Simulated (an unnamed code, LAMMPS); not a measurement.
# Glassy 83P2O5-8BaO-8K2O (mol %) (75 atoms): cost and accuracy of settings, part 2 of 2

One fixed geometry of glassy 83P2O5-8BaO-8K2O (mol %) (75 atoms) is solved on a ladder of settings. A setting counts as converged where the r.m.s. difference of forces stays under 1 % of the r.m.s. force.

unnamed code; Kohn-Sham DFT, PBE, PAW (set soft_2), plane waves.

The cell: 20 P, 1 Ba, 2 K and 52 O. The quench rate of 20 K/ps is many orders above laboratory rates. The starting topology of bonds comes from the classical model. Only the Γ point is sampled, in a cell whose shortest periodic width is 10 Å. No spin–orbit coupling is included.

So far. Step 9 (Cutoff 500 eV): Forces differ from the reference by 0.99 meV/Å r.m.s., 0.067 % of their size, well within a tolerance of 1 %; the energy by -3.5 meV/atom. Step 11 (Other settings): Forces differ from the reference by 0.061 meV/Å r.m.s., 0.0042 % of their size, well within a tolerance of 1 %. It took 49 s and 20 cycles; the reference's time can't be set against it, since the two runs asked for unlike analyses.

### Step 13. What the reference run shows

The comparisons rest on this run, so its electronic structure is set out here.

Length of the force by element:

```
element  coordination  atoms  mean length of the force (eV/Å)  spread  least   most
     Ba           all      1                            0.910       0  0.910  0.910
      K           all      2                            0.685   0.436  0.249   1.12
      O           all     52                             1.82   0.801  0.204   4.40
      P           all     20                             3.55    1.25   1.57   6.17
```

Density of states as counts of states in windows of 1 eV (from the Fermi level), total and the larger projections:

```
from (eV)  to (eV)  total   O p  P p  O s
      -14      -13   20.6   6.1  1.8  0.7
      -13      -12   14.0   9.0  3.0  0.6
      -12      -11   14.4  10.1  3.8  0.2
      -11      -10    3.2   2.3  0.7  0.2
      -10       -9    2.8   2.0  0.4  0.2
       -9       -8   17.5  13.7  1.7  1.5
       -8       -7   35.4  29.3  2.6  2.4
       -7       -6   41.1  35.1  2.1  2.3
       -6       -5   39.9  35.2  1.5  1.8
       -5       -4   36.7  32.9  1.4  1.2
       -4       -3   37.4  34.3  1.6  0.6
       -3       -2   31.1  29.0  1.1  0.3
       -2       -1   10.0   9.5  0.2  0.0
       -1        0    2.8   2.7  0.1  0.0
        0        1    2.0   0.3  0.2  0.4
        1        2    2.0   0.3  0.3  0.4
        2        3    8.4   0.9  1.3  1.0
        3        4   15.8   1.5  2.8  1.7
        4        5   21.7   2.9  7.4  2.4
```

The curve was stored every 0.10 eV, coarse against its broadening of 0.08 eV, so these counts are rough.

Between -26 and -14 eV lie 127 more states.

The levels nearest the highest filled one (over half full), pooled over k-points and spins:

```
level less the highest filled one (eV)  occupation
                                 -1.01           2
                                -0.892           2
                                -0.414           2
                                -0.350           2
                                -0.152           2
                                     0           2
                                  1.73           0
                                  2.63           0
                                  3.18           0
                                  3.48           0
                                  3.55           0
                                  3.79           0
```

Electrostatic potential energy in the ab plane at fractional z = 0.601, with atoms of P and K and O within 0.2 Å of it. With pseudopotentials it is smooth inside the atoms' cores, unlike the true potential.

Ten even steps from '_' (-49 eV) to '@' (10 eV), each cell a mean:
```
%%@@@@@@@@%%++______::****##%%@@@@@@%%**%%@@@@@@@@@@%%####
%%@@@@@@@@%%**..____--::..::**##**######%%@@@@@@@@%%==--++
%%@@@@@@@@@@%%**==++**::____==--..--**%%@@@@@@@@@@**::__::
%%@@@@@@@@@@@@@@%%%%%%##==++**::__..**%%@@@@@@@@@@%%--::==
##@@@@@@@@@@@@@@@@@@@@@@@@%%##++====**%%@@@@@@@@@@%%++--==
++%%@@@@@@@@@@@@@@@@@@@@@@@@%%##==..::##@@@@@@@@%%**::____
--==++%%@@@@@@@@%%@@@@@@@@@@@@%%==....**%%%%%%##++++::____
--..--##@@@@%%****##%%@@@@@@@@@@##++++****##**::..--++==++
##++++%%@@%%++::::--##%%@@@@@@@@@@%%##==--++++::..==%%%%%%
@@@@@@@@@@##--..__..**%%@@@@@@@@@@%%##++==**####**%%@@@@@@
@@@@@@@@@@%%++::..--##%%@@@@@@@@@@##====**##%%@@@@@@@@@@@@
@@@@@@@@@@@@%%****##%%@@@@@@@@@@%%==__..++%%@@@@@@@@@@@@@@
@@@@@@@@@@@@@@@@@@@@@@@@@@@@@@@@%%==__..**@@@@@@@@@@@@@@@@
@@@@@@@@@@@@@@@@@@@@@@@@@@@@@@%%##++==++%%@@@@@@@@@@@@@@@@
@@@@@@@@##++**%%%%%%%%@@%%##%%##==..::++%%@@@@@@@@@@@@@@@@
@@@@@@@@**--==**++++####==::--++::____--##%%@@@@@@@@@@@@@@
@@@@@@@@%%****--____::**--..::**++::::==##%%@@@@@@@@@@@@@@
@@@@@@@@@@%%**..____..****++##%%%%##**++**%%@@@@@@@@@@@@@@
@@@@@@@@@@@@##==..__--##%%@@@@@@@@@@%%%%%%@@@@@@@@@@@@@@@@
%%##@@@@@@@@%%##++==##%%@@@@@@@@@@@@@@@@@@@@@@@@@@@@@@@@@@
::::==@@@@@@@@**....==%%@@@@@@@@@@@@@@@@@@@@@@@@@@@@@@@@##
....==@@@@@@@@++..__==%%@@@@@@@@@@@@@@@@@@@@@@@@@@@@@@@@**
++++%%@@@@@@%%##----**%%@@@@@@@@@@@@@@@@@@@@@@@@@@@@%%%%##
%%@@@@@@@@@@##--....++%%@@@@@@@@@@@@@@@@@@@@@@@@@@%%%%####
```
Columns run along a (10.3 Å; values clipped at the 3rd and 97th percentile), rows up along b (10.3 Å). Atoms in or near the plane, at fractional coordinates: P at (0.29, 0.96), P at (0.30, 0.27), K at (0.27, 0.59), O at (0.83, 0.66), O at (0.64, 0.49), O at (0.03, 0.11), O at (0.31, 0.11), O at (0.93, 0.88), O at (0.43, 0.90).

Valence density in the ab plane at fractional z = 0.601, with atoms of P and K and O within 0.2 Å of it. It is the smooth field of the valence electrons, not physical close to the nuclei.

Values in e/Å³, 13 rows by 16 columns, each cell a mean:
```
0.3 0.1 0.2 0.6 0.4 0.6 2.2 2.2 0.4 0.4 1.2 0.8 0.1 0.1 1.1 1.5
0.5 0.1 0.1 0.4 0.4 0.6 3.5 4.0 0.9 0.5 0.6 0.2 0.1 0.3 3.4 4.5
0.4 0.1 0.1 0.1 0.1 0.1 0.3 0.4 0.6 1.6 0.9 0.1 0.1 0.2 0.8 1.1
2.2 1.7 0.2 0.1 0.1 0.1 0.0 0.0 0.6 3.8 2.6 0.4 0.8 1.8 0.9 0.7
2.2 2.2 0.3 1.0 2.6 1.3 0.1 0.0 0.1 0.5 0.7 0.6 2.2 5.0 1.3 0.5
0.2 0.1 0.1 1.5 3.6 1.8 0.2 0.0 0.1 0.6 1.5 0.7 0.4 0.5 0.2 0.1
0.0 0.0 0.1 0.2 0.5 0.2 0.0 0.0 0.2 2.3 5.7 1.4 0.1 0.0 0.0 0.0
0.0 0.1 0.7 0.9 0.2 0.1 0.2 0.3 0.3 0.8 1.3 0.4 0.0 0.0 0.0 0.0
0.0 0.2 1.8 2.5 0.8 0.4 1.3 4.0 1.5 0.6 0.9 0.5 0.1 0.0 0.0 0.0
0.0 0.1 0.3 0.6 0.4 0.4 0.9 1.8 0.7 0.4 1.2 0.9 0.1 0.0 0.0 0.0
1.2 0.6 0.1 0.2 1.3 1.4 0.3 0.1 0.0 0.1 0.2 0.2 0.1 0.0 0.0 0.3
5.4 2.5 0.2 0.4 4.0 4.3 0.5 0.0 0.0 0.0 0.0 0.0 0.0 0.1 0.1 1.1
1.0 0.5 0.1 0.3 1.1 1.1 0.3 0.1 0.0 0.1 0.3 0.2 0.1 0.1 0.2 0.6
```
Columns run along a (10.3 Å), rows up along b (10.3 Å). Atoms in or near the plane, at fractional coordinates: P at (0.29, 0.96), P at (0.30, 0.27), K at (0.27, 0.59), O at (0.83, 0.66), O at (0.64, 0.49), O at (0.03, 0.11), O at (0.31, 0.11), O at (0.93, 0.88), O at (0.43, 0.90).

### Step 14. Local order

Bonds and neighbours are counted at the geometry of the runs.

Density 2.56 g/cm³, 14.42 Å³ an atom.

Pair distribution functions g(r), in bins of 0.2 Å:

```
r (Å)  total   O-O    O-P   O-K  O-Ba   P-P   P-K
 1.40   1.13  0.00   3.06  0.00  0.00  0.00  0.00
 1.60   3.95  0.00  10.66  0.00  0.00  0.00  0.00
 1.80   0.15  0.00   0.41  0.00  0.00  0.00  0.00
 2.00   0.00  0.00   0.00  0.00  0.00  0.00  0.00
 2.20   0.09  0.12   0.09  0.00  0.00  0.00  0.00
 2.40   1.86  3.82   0.00  0.68  0.00  0.00  0.00
 2.60   1.33  2.63   0.00  1.83  0.00  0.00  0.00
 2.80   0.35  0.61   0.05  1.04  0.00  0.00  0.00
 3.00   0.71  0.68   0.23  0.48  2.77  3.26  0.00
 3.20   0.82  0.64   0.57  0.42  2.49  3.43  0.00
 3.40   0.81  0.77   0.96  1.79  0.00  0.00  0.94
 3.60   1.12  0.79   1.68  1.62  0.67  0.49  0.80
 3.80   1.35  0.99   2.02  1.44  0.58  0.15  3.71
 4.00   1.10  0.49   2.16  0.27  0.00  0.54  1.31
 4.20   1.03  0.81   1.13  0.96  0.94  1.46  1.80
 4.40   0.94  1.00   0.71  0.66  2.13  0.89  3.95
 4.60   1.18  1.57   0.55  1.95  0.00  1.73  0.53
 4.80   1.12  1.44   0.77  1.07  1.07  1.03  0.48
 5.00   1.10  1.23   0.81  1.17  2.01  1.54  0.44
```

The surroundings of O50, picked at random, nearest first, numbered as they follow in the input and with coordinates relative to it.

```
atom      x      y      z  distance (Å)     Fx     Fy  Fz (eV/Å)
 O50   0.00   0.00   0.00          0.00  -0.52  -1.03       1.33
 P12  -0.18   1.47  -0.39          1.53   1.45   1.36      -1.41
 P14   0.54  -1.50   0.04          1.59   0.59  -0.98      -1.07
 O25   0.43  -1.77  -1.51          2.37   0.53  -0.61       1.84
 O52   2.04  -1.20   0.41          2.40  -0.55  -0.40       0.97
 O33  -0.15   1.45  -1.96          2.44  -0.41   0.51      -0.11
 O56   1.16   2.25   0.07          2.54  -1.35  -0.88      -1.55
 O54  -1.27   2.20   0.24          2.55  -1.10   0.71       0.35
 O44   0.09  -2.59   0.95          2.76  -0.48   0.82      -0.50
 O67   0.65   0.76   2.66          2.84   1.33   0.03       1.23
```

### Step 15. Results

| Quantity | Value |
| --- | --- |
| free energy per atom | -715.3981 eV/atom |
| pressure | 2.579 GPa |
| r.m.s. force component | 1.477 eV/Å |
| gap (highest filled to lowest empty level) | 1.73 eV |
| wall time of the 8 DFT runs | 11 min |

What this shows: Tightening the reference moves its forces by 0.067 % with a cutoff of 500 eV, within the tolerance. No finished run tests a denser k-mesh on its own, so convergence there is open. Of the other numerical variants, basis.xc_grid = 4, crystal.symmetry.detect = false and scf.mixing.preconditioner = "kerker" (0.0042 %) stays within 1 % of the reference; cutoff 250 eV (16 %) lies over 1 %. Among the changes of functional, dispersion, potentials or spin set against this reference, functional HSE06 moves the forces most, by 351 meV/Å r.m.s. (24 %). The gap changes by +1.75 eV with HSE06.

Filled and empty levels are parted by 1.73 eV (at Γ alone); a semilocal functional tends to put such gaps too low. In a disordered cell it changes from sample to sample, and tail or defect levels can set it.

**Limits.** The force components of 1.5 eV/Å r.m.s. come partly from thermal motion and partly from the difference between the classical potential and DFT. The pressure of 2.6 GPa is that of one thermal frame, in which the classical model's bond lengths enter as well as the volume, without the kinetic term.

Measured cost of this study's runs, whether or not they are used above (K2BaP20O52, 75 atoms), on shared hosts:

| program | run | level | k-mesh | cutoff | hardware | runs | wall time |
| --- | --- | --- | --- | --- | --- | --- | --- |
| unnamed code | SCF and DOS | PBE | 1×1×1 | 420 eV | 4 threads of Arm Neoverse N1 | 2 | 32 to 49 s each |
| unnamed code | SCF and DOS | PBE | 1×1×1 | 930 eV | 4 threads of Arm Neoverse N1 | 1 | 1.7 min |
| unnamed code | SCF and DOS | PBEsol | 1×1×1 | 420 eV | 4 threads of Arm Neoverse N1 | 1 | 28 s |
| unnamed code | SCF and DOS | HSE06 | 1×1×1 | 420 eV | 4 threads of Arm Neoverse N1 | 1 | 6.4 min |
| unnamed code | SCF and DOS (altered settings) | PBE | 1×1×1 | 250 eV | 4 threads of Arm Neoverse N1 | 1 | 18 s |
| unnamed code | SCF and DOS | PBE+D3(BJ) | 1×1×1 | 420 eV | 4 threads of Arm Neoverse N1 | 1 | 31 s |
| unnamed code | SCF and DOS | PBE | 1×1×1 | 500 eV | 4 threads of Arm Neoverse N1 | 1 | 36 s |

[Logs are printed without paths, hosts, clocks, repeated set-up lines and the standing remarks that a program may print on its own settings, such as how far it seeks lower states.]

[Hosts, paths, dates, database ids (printed as entryN), source tags and the programs' standing remarks are cut or masked in the printed files.]
